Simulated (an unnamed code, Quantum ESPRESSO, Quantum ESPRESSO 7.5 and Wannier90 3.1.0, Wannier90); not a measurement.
## straight Sn chain, spacing 2.56 Å: Wannier functions and conductance

Aim: a Wannier model and the conductance steps that follow from it, for this wire: straight Sn chain, spacing 2.56 Å.

Program: Quantum ESPRESSO 7.5 and Wannier90 3.1.0. Level of theory: plane-wave DFT, PBE, GBRV ultrasoft pseudopotentials (cross-check by the unnamed code with PAW datasets). Results are calculated unless marked as measured.

## 1. The structure

The cell holds 1 atom: 1 Sn. Cell: a = 8.000 Å, b = 8.000 Å, c = 2.558 Å, α = 90.0°, β = 90.0°, γ = 90.0°. Vacuum lies along a and b. The structure's axis is c.

## 2. Self-consistent run

File scf.in:

```
&control
  prefix = 'scf'
  outdir = './out'
  pseudo_dir = './pseudo'
  calculation = 'scf'
  tprnfor = .true.
/
&system
  ibrav = 0
  nat = 1
  ntyp = 1
  ecutwfc = 34
  ecutrho = 170
  occupations = 'smearing'
  smearing = 'mv'
  degauss = 0.005
/
&electrons
  conv_thr = 1e-07
  mixing_beta = 0.4
  electron_maxstep = 120
  mixing_mode = 'local-TF'
/
ATOMIC_SPECIES
  Sn  118.7100  sn_pbe_v1.4.uspp.F.UPF
CELL_PARAMETERS angstrom
  8.00000000000000 0.00000000000000 0.00000000000000
  0.00000000000000 8.00000000000000 0.00000000000000
  0.00000000000000 0.00000000000000 2.55750000000000
ATOMIC_POSITIONS crystal
  Sn  0.000000000000 0.000000000000 0.000000000000
K_POINTS automatic
  1 1 28 0 0 0
```

The run is started by

```console
$ OMP_NUM_THREADS=1 mpirun -n 2 pw.x -nk 2 -in scf.in > scf.out
```

Output:

```text
Program PWSCF v.7.5 starts
[citation notice left out]

     Parallel version (MPI & OpenMP), running on       2 processor cores
     Number of MPI processes:                 2
     Threads/MPI process:                     1

     MPI processes distributed on     1 nodes
[...]
Current dimensions of program PWSCF are:
     Max number of different atomic species (ntypx) = 10
     Max number of k-points (npk) =  40000
     Max angular momentum in pseudopotentials (lmaxx) =  4
     Message from routine setup:
     using ibrav=0 with symmetry is DISCOURAGED, use correct ibrav instead

     K-points division:     npool     =       2
     Subspace diagonalization in iterative solution of the eigenvalue problem:
     a serial algorithm will be used

     G-vector sticks info
     --------------------
     sticks:   dense  smooth     PW     G-vecs:    dense   smooth      PW
     Sum        3093    2469    761                41185    29557    5057

     Using Slab Decomposition

     bravais-lattice index     =            0
     lattice parameter (alat)  =      15.1178  a.u.
     unit-cell volume          =    1104.5674 (a.u.)^3
     number of atoms/cell      =            1
     number of atomic types    =            1
     number of electrons       =        14.00
     number of Kohn-Sham states=           11
     kinetic-energy cutoff     =      34.0000  Ry
     charge density cutoff     =     170.0000  Ry
     scf convergence threshold =      1.0E-07
     mixing beta               =       0.4000
     number of iterations used =            8  local-TF  mixing
     Exchange-correlation=  SLA  PW   PBX  PBC
                           (   1   4   3   4   0   0   0)

     celldm(1)=  15.117809  celldm(2)=   0.000000  celldm(3)=   0.000000
     celldm(4)=   0.000000  celldm(5)=   0.000000  celldm(6)=   0.000000

     crystal axes: (cart. coord. in units of alat)
               a(1) = (   1.000000   0.000000   0.000000 )
               a(2) = (   0.000000   1.000000   0.000000 )
               a(3) = (   0.000000   0.000000   0.319688 )

     reciprocal axes: (cart. coord. in units 2 pi/alat)
               b(1) = (  1.000000  0.000000  0.000000 )
               b(2) = (  0.000000  1.000000  0.000000 )
               b(3) = (  0.000000  0.000000  3.128055 )

     PseudoPot. # 1 for Sn read from file:
     ./pseudo/sn_pbe_v1.4.uspp.F.UPF
     Pseudo is Ultrasoft + core correction, Zval = 14.0
     Generated by new atomic code, or converted to UPF format
     Using radial grid of  891 points,  6 beta functions with:
                l(1) =   0
                l(2) =   0
                l(3) =   1
                l(4) =   1
                l(5) =   2
                l(6) =   2
     Q(r) pseudized with  8 coefficients,  rinner =    1.350   1.350   1.350
                                                       1.350   1.350

     atomic species   valence    mass     pseudopotential
     Sn               14.00   118.71000     Sn( 1.00)

     16 Sym. Ops., with inversion, found

   Cartesian axes

     site n.     atom                  positions (alat units)
         1        Sn     tau(   1) = (   0.0000000   0.0000000   0.0000000  )

     number of k points=    15  Marzari-Vanderbilt smearing, width (Ry)=  0.0050
                       cart. coord. in units 2pi/alat
        k(    1) = (   0.0000000   0.0000000   0.0000000), wk =   0.0714286
        k(    2) = (   0.0000000   0.0000000   0.1117162), wk =   0.1428571
        k(    3) = (   0.0000000   0.0000000   0.2234325), wk =   0.1428571
        k(    4) = (   0.0000000   0.0000000   0.3351487), wk =   0.1428571
        k(    5) = (   0.0000000   0.0000000   0.4468650), wk =   0.1428571
        k(    6) = (   0.0000000   0.0000000   0.5585812), wk =   0.1428571
        k(    7) = (   0.0000000   0.0000000   0.6702974), wk =   0.1428571
        k(    8) = (   0.0000000   0.0000000   0.7820137), wk =   0.1428571
        k(    9) = (   0.0000000   0.0000000   0.8937299), wk =   0.1428571
        k(   10) = (   0.0000000   0.0000000   1.0054462), wk =   0.1428571
[...]
k(   15) = (   0.0000000   0.0000000  -1.5640274), wk =   0.0714286

     Dense  grid:    41185 G-vectors     FFT dimensions: (  64,  64,  24)

     Smooth grid:    29557 G-vectors     FFT dimensions: (  60,  60,  18)

     Estimated max dynamical RAM per process >      90.51 MB

     Estimated total dynamical RAM >     170.97 MB

     Initial potential from superposition of free atoms

     starting charge      13.0000, renormalised to      14.0000

     negative rho (up, down):  2.647E-05 0.000E+00
     Starting wfcs are    9 randomized atomic wfcs +    2 random wfcs

     total cpu time spent up to now is        0.4 secs

     per-process dynamical memory:    30.0 Mb

     Self-consistent Calculation

     iteration #  1     ecut=    34.00 Ry     beta= 0.40
     Davidson diagonalization with overlap
     ethr =  1.00E-02,  avg # of iterations =  8.0

     negative rho (up, down):  2.565E-02 0.000E+00

     total cpu time spent up to now is        1.3 secs

     total energy              =    -159.39804363 Ry
     estimated scf accuracy    <       1.33713102 Ry

     iteration #  2     ecut=    34.00 Ry     beta= 0.40
[...]
negative rho (up, down):  1.054E-01 0.000E+00

[...]
total energy              =    -158.98178603 Ry
     estimated scf accuracy    <       0.72738332 Ry

     iteration #  3     ecut=    34.00 Ry     beta= 0.40
[...]
negative rho (up, down):  9.053E-02 0.000E+00

[...]
total energy              =    -159.13007324 Ry
     estimated scf accuracy    <       0.04306255 Ry

     iteration #  4     ecut=    34.00 Ry     beta= 0.40
[...]
negative rho (up, down):  4.860E-02 0.000E+00

[...]
total energy              =    -159.12670692 Ry
     estimated scf accuracy    <       0.01234482 Ry

     iteration #  5     ecut=    34.00 Ry     beta= 0.40
[...]
negative rho (up, down):  3.385E-02 0.000E+00

[...]
total energy              =    -159.12576912 Ry
     estimated scf accuracy    <       0.01607238 Ry

     iteration #  6     ecut=    34.00 Ry     beta= 0.40
[...]
negative rho (up, down):  4.745E-03 0.000E+00

[...]
total energy              =    -159.12508942 Ry
     estimated scf accuracy    <       0.00437695 Ry

     iteration #  7     ecut=    34.00 Ry     beta= 0.40
[...]
negative rho (up, down):  3.621E-03 0.000E+00

[...]
total energy              =    -159.12549639 Ry
     estimated scf accuracy    <       0.00004279 Ry

     iteration #  8     ecut=    34.00 Ry     beta= 0.40
[...]
negative rho (up, down):  1.593E-04 0.000E+00

[...]
total energy              =    -159.12542505 Ry
     estimated scf accuracy    <       0.00005748 Ry

     iteration #  9     ecut=    34.00 Ry     beta= 0.40
[...]
negative rho (up, down):  5.080E-06 0.000E+00

[...]
total energy              =    -159.12542037 Ry
     estimated scf accuracy    <       0.00001811 Ry

     iteration # 10     ecut=    34.00 Ry     beta= 0.40
[...]
negative rho (up, down):  1.402E-07 0.000E+00

[...]
total energy              =    -159.12541406 Ry
     estimated scf accuracy    <       0.00000606 Ry

     iteration # 11     ecut=    34.00 Ry     beta= 0.40
[...]
negative rho (up, down):  1.050E-06 0.000E+00

[...]
End of self-consistent calculation

          k = 0.0000 0.0000 0.0000 (  3733 PWs)   bands (ev):

   -24.1892 -23.2986 -23.2984 -23.0559 -23.0559 -10.8438  -3.1279  -3.1279
     1.1601   2.4156   4.0758

          k = 0.0000 0.0000 0.1117 (  3733 PWs)   bands (ev):

   -24.1723 -23.2975 -23.2975 -23.0634 -23.0634 -10.8155  -3.0927  -3.0927
     1.1884   2.4443   3.5398

          k = 0.0000 0.0000 0.2234 (  3729 PWs)   bands (ev):

   -24.1220 -23.2951 -23.2950 -23.0848 -23.0848 -10.7305  -2.9875  -2.9875
     1.2733   2.5305   3.6241

          k = 0.0000 0.0000 0.3351 (  3701 PWs)   bands (ev):

   -24.0401 -23.2904 -23.2904 -23.1190 -23.1190 -10.5879  -2.8136  -2.8136
     1.4146   2.6743   3.7647

          k = 0.0000 0.0000 0.4469 (  3705 PWs)   bands (ev):

   -23.9319 -23.2851 -23.2847 -23.1649 -23.1649 -10.3862  -2.5726  -2.5726
     1.6117   2.8755   3.9616

          k = 0.0000 0.0000 0.5586 (  3713 PWs)   bands (ev):

   -23.8012 -23.2790 -23.2781 -23.2194 -23.2194 -10.1236  -2.2673  -2.2673
     1.8629   3.1343   4.2148

[...]
the Fermi energy is    -1.9174 ev

!    total energy              =    -159.12541577 Ry
     estimated scf accuracy    <       0.00000004 Ry
     smearing contrib. (-TS)   =      -0.00021911 Ry
     internal energy E=F+TS    =    -159.12519667 Ry

     The total energy is F=E-TS. E is the sum of the following terms:
     one-electron contribution =    -193.46560474 Ry
     hartree contribution      =     100.46555135 Ry
     xc contribution           =     -42.92352720 Ry
     ewald contribution        =     -23.20161607 Ry

     convergence has been achieved in  11 iterations

     negative rho (up, down):  1.050E-06 0.000E+00

     Forces acting on atoms (cartesian axes, Ry/au):

     atom    1 type  1   force =     0.00000000    0.00000000    0.00000000

     Total force =     0.000000     Total SCF correction =     0.000000

[...]
=------------------------------------------------------------------------------=
   JOB DONE.
=------------------------------------------------------------------------------=
```

Wall time 8.3 s (2 MPI ranks of Arm Neoverse V2, shared host); peak memory 0.16 GiB.

Read from the output:

```
free energy  : -2165.0116 eV
Fermi energy : -1.917 eV
```

The program's own clock; routines nest. Time by routine:

```csv
routine,wall time (s),calls
PWSCF,7.74,1
electrons,7.18,1
c_bands,3.47,11
cegterg,3.26,88
h_psi,2.62,446
fftw,2.44,6800
vloc_psi,2.39,446
mix_rho,1.43,11
sum_band,1.23,11
newd,0.75,12
ffts,0.71,1145
init_run,0.36,1
v_of_rho,0.36,12
fft,0.17,165
```

The run needed 11 iterations to bring the estimated error under 1e-07 Ry.

## 3. Full uniform mesh without symmetry

Wannier90 needs the states on a whole uniform mesh, listed point by point, without symmetry.

File nscf.in:

```
&control
  prefix = 'nscf'
  outdir = './out'
  pseudo_dir = './pseudo'
  calculation = 'nscf'
/
&system
  ibrav = 0
  nat = 1
  ntyp = 1
  ecutwfc = 34
  ecutrho = 170
  occupations = 'smearing'
  smearing = 'mv'
  degauss = 0.005
  nosym = .true.
  noinv = .true.
  nbnd = 17
/
&electrons
  conv_thr = 1e-09
  mixing_beta = 0.4
  electron_maxstep = 120
  mixing_mode = 'local-TF'
  diago_full_acc = .true.
/
ATOMIC_SPECIES
  Sn  118.7100  sn_pbe_v1.4.uspp.F.UPF
CELL_PARAMETERS angstrom
  8.00000000000000 0.00000000000000 0.00000000000000
  0.00000000000000 8.00000000000000 0.00000000000000
  0.00000000000000 0.00000000000000 2.55750000000000
ATOMIC_POSITIONS crystal
  Sn  0.000000000000 0.000000000000 0.000000000000
K_POINTS crystal
14
  0.0000000000 0.0000000000 0.0000000000 0.0714285714
  0.0000000000 0.0000000000 0.0714285714 0.0714285714
  0.0000000000 0.0000000000 0.1428571429 0.0714285714
  0.0000000000 0.0000000000 0.2142857143 0.0714285714
  0.0000000000 0.0000000000 0.2857142857 0.0714285714
  0.0000000000 0.0000000000 0.3571428571 0.0714285714
  0.0000000000 0.0000000000 0.4285714286 0.0714285714
  0.0000000000 0.0000000000 0.5000000000 0.0714285714
  0.0000000000 0.0000000000 0.5714285714 0.0714285714
  0.0000000000 0.0000000000 0.6428571429 0.0714285714
  0.0000000000 0.0000000000 0.7142857143 0.0714285714
  0.0000000000 0.0000000000 0.7857142857 0.0714285714
  0.0000000000 0.0000000000 0.8571428571 0.0714285714
  0.0000000000 0.0000000000 0.9285714286 0.0714285714
```

The run is started by

```console
$ cp -r out/scf.save out/nscf.save
$ cp out/scf.xml out/nscf.xml
$ OMP_NUM_THREADS=1 mpirun -n 2 pw.x -nk 1 -in nscf.in > nscf.out
```

Output:

```text
[banner, memory and clock lines left out]
Program PWSCF v.7.5 starts
[citation notice left out]

[...]
bravais-lattice index     =            0
     lattice parameter (alat)  =      15.1178  a.u.
     unit-cell volume          =    1104.5674 (a.u.)^3
     number of atoms/cell      =            1
     number of atomic types    =            1
     number of electrons       =        14.00
     number of Kohn-Sham states=           17
     kinetic-energy cutoff     =      34.0000  Ry
     charge density cutoff     =     170.0000  Ry
     Exchange-correlation=  SLA  PW   PBX  PBC
                           (   1   4   3   4   0   0   0)

[...]
PseudoPot. # 1 for Sn read from file:
     ./pseudo/sn_pbe_v1.4.uspp.F.UPF
     Pseudo is Ultrasoft + core correction, Zval = 14.0
     Generated by new atomic code, or converted to UPF format
     Using radial grid of  891 points,  6 beta functions with:
                l(1) =   0
                l(2) =   0
                l(3) =   1
                l(4) =   1
                l(5) =   2
                l(6) =   2
     Q(r) pseudized with  8 coefficients,  rinner =    1.350   1.350   1.350
                                                       1.350   1.350

     atomic species   valence    mass     pseudopotential
     Sn               14.00   118.71000     Sn( 1.00)

     No symmetry found

[...]
number of k points=    14  Marzari-Vanderbilt smearing, width (Ry)=  0.0050
[...]
Dense  grid:    41185 G-vectors     FFT dimensions: (  64,  64,  24)

     Smooth grid:    29557 G-vectors     FFT dimensions: (  60,  60,  18)

     The potential is recalculated from file :
     ./out/nscf.save/charge-density

     negative rho (up, down):  1.050E-06 0.000E+00
     Starting wfcs are    9 randomized atomic wfcs +    8 random wfcs

     Band Structure Calculation
     Davidson diagonalization with overlap

     ethr =  7.14E-12,  avg # of iterations = 56.7

     End of band structure calculation

          k = 0.0000 0.0000 0.0000 (  3733 PWs)   bands (ev):

   -24.1865 -23.2958 -23.2955 -23.0530 -23.0530 -10.8431  -3.1276  -3.1276
     1.1613   2.4134   3.5119   4.0761   4.0761   4.6863   6.7132   6.7132
     7.2676

          k = 0.0000 0.0000 0.2234 (  3729 PWs)   bands (ev):

   -24.1193 -23.2923 -23.2922 -23.0819 -23.0819 -10.7298  -2.9872  -2.9872
     1.2745   2.5284   3.6243   4.1969   4.1969   4.7963   6.8372   6.8372
     7.3756

[...]
the Fermi energy is    -1.9170 ev
     (compare with:    -1.9174 eV, computed in scf)

[...]
```

The job ended after 6.7 s (2 MPI ranks; peak memory 0.1 GiB; 13 s of CPU time).

The program's own clock; routines nest. Time by routine:

```csv
routine,wall time (s),calls
PWSCF,6.19,1
electrons,5.95,1
c_bands,5.95,1
cegterg,5.78,45
h_psi,4.27,853
vloc_psi,3.99,853
fftw,3.63,15668
cdiaghg,0.22,808
init_run,0.16,1
h_psi:calbec,0.14,853
calbec,0.14,853
s_psi,0.12,853
add_vuspsi,0.12,853
hinit0,0.06,1
```

(Part 1 of 4 ends here.)

[Logs are printed without paths, hosts, clocks, repeated set-up lines and the standing remarks that a program may print on its own settings, such as how far it seeks lower states.]

[Hosts, paths, dates, database ids (printed as entryN), source tags and the programs' standing remarks are cut or masked in the printed files.]

[Maps of the electrostatic potential energy from the unnamed code leave out the sawtooth potential of an applied field or a dipole correction, so their vacuum need not be flat; planar profiles and work functions include it.]
